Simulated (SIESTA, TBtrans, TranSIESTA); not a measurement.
# Ag(111) with the stacking steps -: electron transport

Which level of theory is enough for the transmission of Ag(111) with the stacking steps -? The current runs along the third cell vector; the first and last atoms are layers of the leads.

Method: PBE, numerical atomic orbitals (DZP), PseudoDojo norm-conserving files converted to PSML; other levels are named step by step, in the first sound run; inputs show where later runs differ, in SIESTA 5.4.2, TranSIESTA 5.4.2 and TBtrans 5.4.2.

### Step 1. The structure

The cell holds 14 atoms: 14 Ag. Cell: a = 2.934 Å, b = 2.934 Å, c = 33.544 Å, α = 90.0°, β = 90.0°, γ = 60.0°. Regions: left electrode layer, 3 atoms (3 Ag); scattering region, 8 atoms (8 Ag); right electrode layer, 3 atoms (3 Ag). The structure's axis is c.

Coordinates:

```xyz
14
Lattice="2.9345 0.0000 0.0000 1.4672 2.5413 0.0000 0.0000 0.0000 33.5441" Properties=species:S:1:pos:R:3 pbc="T T T"
Ag    0.0000    0.0000    1.1980
Ag    1.4672    0.8471    3.5940
Ag    2.9345    1.6942    5.9900
Ag    0.0000    0.0000    8.3860
Ag    1.4672    0.8471   10.7820
Ag    2.9345    1.6942   13.1780
Ag    1.4672    0.8471   15.5740
Ag    2.9345    1.6942   17.9700
Ag    0.0000    0.0000   20.3660
Ag    1.4672    0.8471   22.7620
Ag    2.9345    1.6942   25.1580
Ag    0.0000    0.0000   27.5540
Ag    1.4672    0.8471   29.9500
Ag    2.9345    1.6942   32.3460
```

### Step 2. Bulk run of the lead

First the electrode alone: a periodic run of one principal layer, saved for the self-energies. Its Fermi level is the reference for all that follows.

The input, ELEC.fdf:

```
SystemLabel ELEC
NumberOfAtoms 3
NumberOfSpecies 1
%block ChemicalSpeciesLabel
  1 47 Ag
%endblock ChemicalSpeciesLabel
LatticeConstant 1.0 Ang
%block LatticeVectors
  2.934493 0.000000 0.000000
  1.467247 2.541346 0.000000
  0.000000 0.000000 7.188011
%endblock LatticeVectors
AtomicCoordinatesFormat Ang
%block AtomicCoordinatesAndAtomicSpecies
  0.000000 0.000000 1.198002 1
  1.467247 0.847115 3.594005 1
  2.934493 1.694230 5.990009 1
%endblock AtomicCoordinatesAndAtomicSpecies
XC.Functional GGA
XC.Authors PBE
PAO.BasisSize DZP
PAO.EnergyShift 0.01 Ry
PAO.SplitNorm 0.15
Mesh.Cutoff 300 Ry
ElectronicTemperature 300 K
Spin non-polarized
MaxSCFIterations 200
SCF.MustConverge true
SCF.DM.Tolerance 0.0001
SCF.H.Tolerance 0.001 eV
SCF.Mixer.Method Pulay
SCF.Mixer.Weight 0.05
SCF.Mixer.History 10
WriteMullikenPop 1
%block kgrid.MonkhorstPack
  10 0 0 0.0
  0 10 0 0.0
  0 0 14 0.0
%endblock kgrid.MonkhorstPack
Diag.ParallelOverK true
TS.HS.Save true
TS.DE.Save true
```

Run with:

```console
$ OMP_NUM_THREADS=1 mpirun -n 4 siesta ELEC.fdf > dzp.lead.out
```

Log:

```text
[set-up: chosen lines alone; mixer, timer, moment and ruler lines and repeats of a warning are left out throughout]
                           *  WELCOME TO SIESTA  *
reinit: Reading from file ELEC.fdf
reinit: System Label: ELEC
Semicore shell(s) with  8 electrons included in the valence for Ag
%block PAO.Basis                 # Define Basis set
# WARNING: This information might be incomplete!
Ag                    5                    # Species label, number of l-shells
 n=4   0   1                         # n, l, Nzeta
   2.481
   1.000
 n=5   0   2                         # n, l, Nzeta
   6.899      5.057
   1.000      1.000
 n=4   1   1                         # n, l, Nzeta
   2.799
   1.000
 n=5   1   1                         # n, l, Nzeta
   6.899
   1.000
 n=4   2   2                         # n, l, Nzeta
   4.369      2.859
   1.000      1.000
%endblock PAO.Basis
siesta: System type = bulk
initatomlists: Number of atoms, orbitals, and projectors:      3    57    54
redata: Spin configuration                          = none
redata: Mesh Cutoff                                 =   300.0000 Ry
redata: Max. number of SCF Iter                     =      200
Total number of electrons:    57.000000
siesta: k-grid: Number of k-points = 760
Attempting to read DM from file... Failed...
InitMesh: MESH = 30 x 30 x 80 = 72000
InitMesh: Mesh cutoff (required, used) =   300.000   342.345 Ry
[...]
iscf     Eharris(eV)        E_KS(eV)     FreeEng(eV)     dDmax    Ef(eV) dHmax(eV)
   scf:    1   -12609.992095   -12638.371466   -12638.375308  1.349223 -0.303037 13.182233
   scf:    2   -12645.039118   -12641.787698   -12641.791225  0.179071 -0.604562 11.370322
   scf:    3   -12655.484517   -12651.381116   -12651.382944  0.856052 -1.965038  0.532763
   scf:    4   -12651.155062   -12651.314077   -12651.316139  0.082569 -2.120808  0.960460
   scf:    5   -12651.437263   -12651.393599   -12651.395409  0.107363 -2.164997  0.157018
   scf:    6   -12651.392949   -12651.394383   -12651.396178  0.011278 -2.122913  0.090804
   scf:    7   -12651.394932   -12651.394672   -12651.396470  0.001655 -2.125541  0.065088
   scf:    8   -12651.394975   -12651.394832   -12651.396634  0.001727 -2.126657  0.045880
   scf:    9   -12651.395044   -12651.394978   -12651.396785  0.002716 -2.131169  0.002835
mix: Pulay -- inversion failed, > SVD [rank/size] 3 / 8
   scf:   10   -12651.394978   -12651.394978   -12651.396786  0.000058 -2.131390  0.001565
   scf:   11   -12651.394978   -12651.394978   -12651.396786  0.000017 -2.131394  0.001403
   scf:   12   -12651.394978   -12651.394978   -12651.396786  0.000023 -2.131377  0.001294
   scf:   13   -12651.394978   -12651.394978   -12651.396786  0.000130 -2.131423  0.000028
   scf:   14   -12651.394978   -12651.394978   -12651.396786  0.000000 -2.131423  0.000027
SCF Convergence by DM+H criterion
max |DM_out - DM_in|         :     0.0000003098
max |H_out - H_in|      (eV) :     0.0000267198
SCF cycle converged after 14 iterations
[...]
siesta: E_KS(eV) =           -12651.3950
[...]
Max    0.001372    constrained
[...]
siesta: Final energy (eV):
siesta:  Band Struct. =   -1807.171453
siesta:       Kinetic =    4323.185322
siesta:       Hartree =    2980.725958
siesta:         Edftu =       0.000000
siesta:       Eso     =       0.000000
siesta:    Ext. field =       0.000000
siesta:         Exch. =   -1786.315010
siesta:         Corr. =    -103.403201
siesta:     Bulk bias =       0.000000
siesta:   Exch.-corr. =   -1889.718211
siesta:  Ion-electron =  -10510.199583
siesta:       Ion-ion =   -7555.388464
siesta:       Ekinion =       0.000000
siesta: D3 dispersion =       0.000000
siesta:         Total =  -12651.394978
siesta:         Fermi =      -2.131423
[...]
WARNING: BASIS_ENTHALPY and BASIS_HARRIS_ENTHALPY files are deprecated. They will be removed in future releases.
[...]
Mulliken Atomic Populations:
Atom #   charge [q] valence [e]  Species
     1     0.000044   18.999956  Ag
     2    -0.000089   19.000089  Ag
     3     0.000044   18.999956  Ag
--------------------
 Total     0.000000
[...]
Job completed
Job completed
```

Run time: 10 s. Hardware: 4 MPI ranks of Arm Neoverse V2, shared host; peak memory 0.72 GiB.

This step gave:

```yaml
free_energy: -12651.3968 eV
fermi_energy: -2.131 eV
orbitals: 57
largest_coupling_past_the_next_principal_layer: 0 eV
```

SIESTA lists orbital radii in bohr. The longest on the lead's atoms, 6.90 bohr, is 3.65 Å, so two such orbitals overlap up to 7.30 Å; the nearest atoms of layers two apart are 9.73 Å apart. The projectors of the pseudopotentials let the Hamiltonian reach a little farther than the overlap.

The open system couples each principal layer to its neighbours alone. The stored Hamiltonian has no element past the next layer.

### Step 3. The junction at zero bias, case PBE, DZP

This step: PBE, numerical atomic orbitals (DZP), PseudoDojo norm-conserving files converted to PSML; open system by non-equilibrium Green functions (TranSIESTA 5.4.2).

Now the junction itself. A periodic cycle gives a start, then the density is found from Green functions with open boundaries, summed on a complex contour that starts below the deepest valence shell.

The input, DEV.fdf:

```
SystemLabel DEV
NumberOfAtoms 14
NumberOfSpecies 1
%block ChemicalSpeciesLabel
  1 47 Ag
%endblock ChemicalSpeciesLabel
LatticeConstant 1.0 Ang
%block LatticeVectors
  2.934493 0.000000 0.000000
  1.467247 2.541346 0.000000
  0.000000 0.000000 33.544051
%endblock LatticeVectors
AtomicCoordinatesFormat Ang
%block AtomicCoordinatesAndAtomicSpecies
  0.000000 0.000000 1.198002 1
  1.467247 0.847115 3.594005 1
  2.934493 1.694230 5.990009 1
  0.000000 0.000000 8.386013 1
  1.467247 0.847115 10.782016 1
  2.934493 1.694230 13.178020 1
  1.467247 0.847115 15.574024 1
  2.934493 1.694230 17.970027 1
  0.000000 0.000000 20.366031 1
  1.467247 0.847115 22.762034 1
  2.934493 1.694230 25.158038 1
  0.000000 0.000000 27.554042 1
  1.467247 0.847115 29.950045 1
  2.934493 1.694230 32.346049 1
%endblock AtomicCoordinatesAndAtomicSpecies
XC.Functional GGA
XC.Authors PBE
PAO.BasisSize DZP
PAO.EnergyShift 0.01 Ry
PAO.SplitNorm 0.15
Mesh.Cutoff 300 Ry
ElectronicTemperature 300 K
Spin non-polarized
MaxSCFIterations 200
SCF.MustConverge true
SCF.DM.Tolerance 0.002
SCF.H.Tolerance 0.03 eV
TS.SCF.DM.Tolerance 0.0001
TS.SCF.H.Tolerance 2.205e-04 Ry
SCF.Mixer.Method Pulay
SCF.Mixer.Weight 0.05
SCF.Mixer.History 10
WriteMullikenPop 1
%block kgrid.MonkhorstPack
  10 0 0 0.0
  0 10 0 0.0
  0 0 2 0.0
%endblock kgrid.MonkhorstPack
%block TS.Elecs
  Left
  Right
%endblock TS.Elecs
%block TS.Elec.Left
  HS ELEC.TSHS
  DM-init bulk
  chemical-potential Left
  semi-inf-direction -A3
  electrode-position 1
  bulk true
  Eta 0.0001 eV
  Out-of-core true
  tbt.Out-of-core false
%endblock TS.Elec.Left
%block TS.Elec.Right
  HS ELEC.TSHS
  DM-init bulk
  chemical-potential Right
  semi-inf-direction +A3
  electrode-position end -1
  bulk true
  Eta 0.0001 eV
  Out-of-core true
  tbt.Out-of-core false
%endblock TS.Elec.Right
%block TS.ChemPots
  Left
  Right
%endblock TS.ChemPots
%block TS.ChemPot.Left
  mu V/2
  contour.eq
    begin
      C-Left
      T-Left
    end
%endblock TS.ChemPot.Left
%block TS.Contour.C-Left
  part circle
  from -110.0 eV + V/2 to -10 kT + V/2
  points 40
  method g-legendre
%endblock TS.Contour.C-Left
%block TS.Contour.T-Left
  part tail
  from prev to inf
  points 10
  method g-fermi
%endblock TS.Contour.T-Left
%block TS.ChemPot.Right
  mu -V/2
  contour.eq
    begin
      C-Right
      T-Right
    end
%endblock TS.ChemPot.Right
%block TS.Contour.C-Right
  part circle
  from -110.0 eV - V/2 to -10 kT - V/2
  points 40
  method g-legendre
%endblock TS.Contour.C-Right
%block TS.Contour.T-Right
  part tail
  from prev to inf
  points 10
  method g-fermi
%endblock TS.Contour.T-Right
TS.Elecs.Neglect.Principal true
TS.Contours.Eq.Pole 2.5 eV
%block TS.Contours.nEq
  neq
%endblock TS.Contours.nEq
%block TS.Contour.nEq.neq
  part line
  from -|V|/2 - 5 kT to |V|/2 + 5 kT
  delta 0.02 eV
  method mid-rule
%endblock TS.Contour.nEq.neq
Diag.ParallelOverK true
SaveElectrostaticPotential true
DM.UseSaveDM true
SolutionMethod transiesta
TS.Voltage 0 eV
TS.SCF.dQ.Converge false
TS.Contours.nEq.Eta 0.005 eV
```

Run with:

```console
$ OMP_NUM_THREADS=1 mpirun -n 4 siesta DEV.fdf > dzp.scf0.out
```

Log:

```text
[set-up: chosen lines alone; mixer, timer, moment and ruler lines and repeats of a warning are left out throughout]
                           *  WELCOME TO SIESTA  *
reinit: Reading from file DEV.fdf
reinit: System Label: DEV
Semicore shell(s) with  8 electrons included in the valence for Ag
# WARNING: This information might be incomplete!
siesta: System type = bulk
initatomlists: Number of atoms, orbitals, and projectors:     14   266   252
redata: Spin configuration                          = none
redata: Mesh Cutoff                                 =   300.0000 Ry
redata: Max. number of SCF Iter                     =      200
Total number of electrons:   266.000000
siesta: k-grid: Number of k-points = 116
Electrode: Left has very few k-points in the semi-infinite direction, at least 20 is recommended.
ts: Voltage                                         =    0.0000 Volts
ts: Electronic temperature                          =  300.000000 K
ts: Solution method                                 =    BTD
ts:           >> Electrodes <<
ts: >> Left
ts:   Semi-infinite direction for electrode         = negative wrt. E3
ts:   Chemical shift                                =    0.000000 eV
ts:   Electronic temperature                        =  300.000000 K
ts:   Bulk H, S in electrode region                 =    T
ts: >> Right
ts:   Semi-infinite direction for electrode         = positive wrt. E3
ts:   Chemical shift                                =    0.000000 eV
ts:   Electronic temperature                        =  300.000000 K
ts:   Bulk H, S in electrode region                 =    T
ts:            >> Residual contour <<
ts:    Number of poles                              =   16
ts:          >> Equilibrium contour <<
 Left principal cell is perfect!
 Right principal cell is perfect!
Attempting to read DM, EDM from TSDE file... Failed...
Attempting to read DM from file... Failed...
transiesta: Initialization run using siesta
InitMesh: MESH = 30 x 30 x 360 = 324000
InitMesh: Mesh cutoff (required, used) =   300.000   318.329 Ry
[...]
iscf     Eharris(eV)        E_KS(eV)     FreeEng(eV)     dDmax    Ef(eV) dHmax(eV)
   scf:    1   -58845.706797   -58978.746300   -58978.761664  1.411667 -0.311083 16.054457
   scf:    2   -58989.698462   -58988.763146   -58988.778212  0.187573 -0.572033 56.517971
   scf:    3   -58966.359539   -58978.552425   -58978.565869  0.019062 -0.441101 80.876045
   scf:    4   -59053.425651   -59028.607528   -59028.617535  0.525202 -1.913568 11.663829
   scf:    5   -59044.018226   -59039.390891   -59039.400149  0.374385 -3.003826  9.081327
   scf:    6   -59039.838623   -59039.645120   -59039.654121  0.014416 -3.047324  6.265034
   scf:    7   -59039.767421   -59039.808453   -59039.817197  0.010256 -3.068618  0.945292
   scf:    8   -59039.807461   -59039.807966   -59039.816709  0.000131 -3.069333  1.006558
   scf:    9   -59039.514515   -59039.697485   -59039.706141  0.014142 -3.170825  5.223869
   scf:   10   -59039.620085   -59039.783681   -59039.792429  0.025801 -3.140601  2.873732
   scf:   11   -59039.655215   -59039.781190   -59039.789820  0.021551 -3.216614  3.097212
   scf:   12   -59039.823491   -59039.816382   -59039.825061  0.003057 -3.222714  0.333548
   scf:   13   -59039.815797   -59039.816385   -59039.825044  0.002636 -3.233885  0.478457
   scf:   14   -59039.817414   -59039.817251   -59039.825919  0.001229 -3.236200  0.042079
   scf:   15   -59039.817372   -59039.817339   -59039.826014  0.001516 -3.236231  0.037011
   scf:   16   -59039.817347   -59039.817345   -59039.826021  0.000262 -3.235219  0.009355
SCF Convergence by DM+H criterion
max |DM_out - DM_in|         :     0.0002615572
max |H_out - H_in|      (eV) :     0.0093553062
SCF cycle converged after 16 iterations
[...]
*  WELCOME TO TRANSIESTA  *
[...]
transiesta: Initializing bulk DM in electrodes.
[...]
transiesta: Charge distribution, target =    266.00000
Total charge                  [Q]  :    265.99885
Device                        [D]  :    151.72511
Left                          [E1] :    56.72443
Left                 / device [C1] :     0.27460
Right                         [E2] :    56.72443
Right                / device [C2] :     0.27471
Other                         [O]  :      0.27557
Excess charge                [dQ]  : -1.15226E-03
ts-q:         D        E1        C1        E2        C2         dQ
ts-q:   151.757    56.724     0.262    56.724     0.264  0.777E-02
[...]
iscf     Eharris(eV)        E_KS(eV)     FreeEng(eV)     dDmax    Ef(eV) dHmax(eV)
ts-scf:    1   -67364.951505   -67365.380781   -67365.380781  0.006963 -3.235219  2.228780
ts-q:   151.556    56.724     0.238    56.724     0.249 -0.233E+00
ts-scf:    2   -67361.323534   -67364.160240   -67364.160240  0.013369 -3.235219  8.228027
ts-q:   151.726    56.724     0.302    56.724     0.291  0.437E-01
ts-scf:    3   -67369.050198   -67366.469799   -67366.469799  0.033365 -3.235219  2.270993
ts-q:   151.729    56.724     0.272    56.724     0.288  0.130E-01
ts-scf:    4   -67365.276961   -67365.920090   -67365.920090  0.015134 -3.235219  1.144004
ts-q:   151.728    56.724     0.275    56.724     0.273  0.697E-03
ts-scf:    5   -67365.514159   -67365.732540   -67365.732540  0.007462 -3.235219  0.155551
ts-q:   151.727    56.724     0.273    56.724     0.274 -0.707E-03
ts-scf:    6   -67365.729684   -67365.732042   -67365.732042  0.000861 -3.235219  0.048859
ts-q:   151.726    56.724     0.274    56.724     0.274 -0.883E-03
ts-scf:    7   -67365.751923   -67365.742091   -67365.742091  0.000229 -3.235219  0.013213
ts-q:   151.726    56.724     0.275    56.724     0.275  0.127E-03
ts-scf:    8   -67365.799121   -67365.770056   -67365.770056  0.000282 -3.235219  0.007494
ts-q:   151.726    56.724     0.274    56.724     0.274 -0.132E-02
ts-scf:    9   -67365.744394   -67365.758029   -67365.758029  0.000220 -3.235219  0.022243
ts-q:   151.727    56.724     0.275    56.724     0.275  0.112E-02
ts-scf:   10   -67365.817958   -67365.786673   -67365.786673  0.000426 -3.235219  0.025253
ts-q:   151.725    56.724     0.273    56.724     0.274 -0.429E-02
ts-scf:   11   -67365.653521   -67365.723167   -67365.723167  0.001055 -3.235219  0.078595
ts-q:   151.726    56.724     0.275    56.724     0.275 -0.302E-03
ts-scf:   12   -67365.830056   -67365.774444   -67365.774444  0.000920 -3.235219  0.033289
ts-q:   151.726    56.724     0.274    56.724     0.275 -0.302E-03
ts-scf:   13   -67365.763919   -67365.769185   -67365.769185  0.000135 -3.235219  0.001579
ts-q:   151.726    56.724     0.275    56.724     0.275 -0.268E-03
ts-scf:   14   -67365.769867   -67365.769507   -67365.769507  0.000011 -3.235219  0.000853
SCF Convergence by DM+H criterion
max |DM_out - DM_in|         :     0.0000107171
max |H_out - H_in|      (eV) :     0.0008532100
     Q(TS) - Q(dev)          :    -0.0002678946
SCF cycle converged after 14 iterations
[...]
siesta: E_KS(eV) =           -59039.7967
[...]
Max    0.078943    constrained
[...]
Max    0.046671    constrained
[...]
transiesta: Charge distribution, target =    266.00000
Total charge                  [Q]  :    265.99973
Device                        [D]  :    151.72610
Left                          [E1] :    56.72443
Left                 / device [C1] :     0.27451
Right                         [E2] :    56.72443
Right                / device [C2] :     0.27468
Other                         [O]  :      0.27557
Excess charge                [dQ]  : -2.67895E-04
[...]
siesta: Final energy (eV):
siesta:  Band Struct. =   -8724.211924
siesta:       Kinetic =   20175.323433
siesta:       Hartree =   13619.503403
siesta:         Edftu =       0.000000
siesta:       Eso     =       0.000000
siesta:    Ext. field =       0.000000
siesta:         Exch. =   -8336.236160
siesta:         Corr. =    -482.546777
siesta:     Bulk bias =       0.000000
siesta:   Exch.-corr. =   -8818.782937
siesta:  Ion-electron =  -48757.588167
siesta:       Ion-ion =  -35258.252473
siesta:       Ekinion =       0.000000
siesta: D3 dispersion =       0.000000
siesta:         Total =  -59039.796741
ts:         E-dN  =       0.000000
ts:     Band Stru =   -4981.076601
ts:       Kinetic =   11531.725725
ts:      Ion-elec =  -48439.963225
ts:         Total =  -67365.769507
siesta:         Fermi =      -3.235219
siesta: Atomic forces (eV/Ang):
siesta:      1   -0.000000   -0.000000   -0.000433
siesta:      2   -0.000000    0.000000   -0.000134
siesta:      3   -0.000002   -0.000000    0.074788
siesta:      4    0.000000   -0.000000    0.046671
siesta:      5   -0.000001   -0.000001    0.015703
siesta:      6   -0.000015   -0.000008    0.017095
siesta:      7    0.000016    0.000009   -0.015503
siesta:      8    0.000001    0.000002   -0.014325
siesta:      9   -0.000000   -0.000001   -0.004421
siesta:     10   -0.000001   -0.000000   -0.002020
siesta:     11    0.000002    0.000002   -0.037586
siesta:     12    0.000003    0.000001   -0.078943
siesta:     13   -0.000001    0.000000   -0.000972
siesta:     14    0.000001    0.000001    0.000390
siesta: ----------------------------------------
siesta:    Tot    0.000001    0.000005    0.000309
[...]
WARNING: BASIS_ENTHALPY and BASIS_HARRIS_ENTHALPY files are deprecated. They will be removed in future releases.
[...]
Mulliken Atomic Populations:
Atom #   charge [q] valence [e]  Species
     1     0.000044   18.999956  Ag
     2    -0.000109   19.000109  Ag
     3     0.000592   18.999408  Ag
     4    -0.002736   19.002736  Ag
     5     0.006590   18.993410  Ag
     6    -0.004380   19.004380  Ag
     7    -0.004080   19.004080  Ag
     8     0.006701   18.993299  Ag
     9    -0.002447   19.002447  Ag
    10    -0.000074   19.000074  Ag
    11    -0.000277   19.000277  Ag
    12     0.000496   18.999504  Ag
    13    -0.000098   19.000098  Ag
    14     0.000044   18.999956  Ag
--------------------
 Total     0.000268
[...]
Job completed
Job completed
```

It took 93 s on 4 MPI ranks; peak memory 0.93 GiB.

Numbers from this step:

* orbitals: 266
* excess charge of the open region: -2.68e-4 e

The open region is not held to a fixed charge; it ends 2.7e-4 electron under neutrality, which is small.

(Part 1 of 3 ends here.)

[Logs are printed without paths, hosts, clocks, repeated set-up lines and the standing remarks that a program may print on its own settings, such as how far it seeks lower states.]

[Hosts, paths, dates, database ids (printed as entryN), source tags and the programs' standing remarks are cut or masked in the printed files.]

[The hand estimate by Mott's formula is printed only where it lies within 25 % of the full integral.]
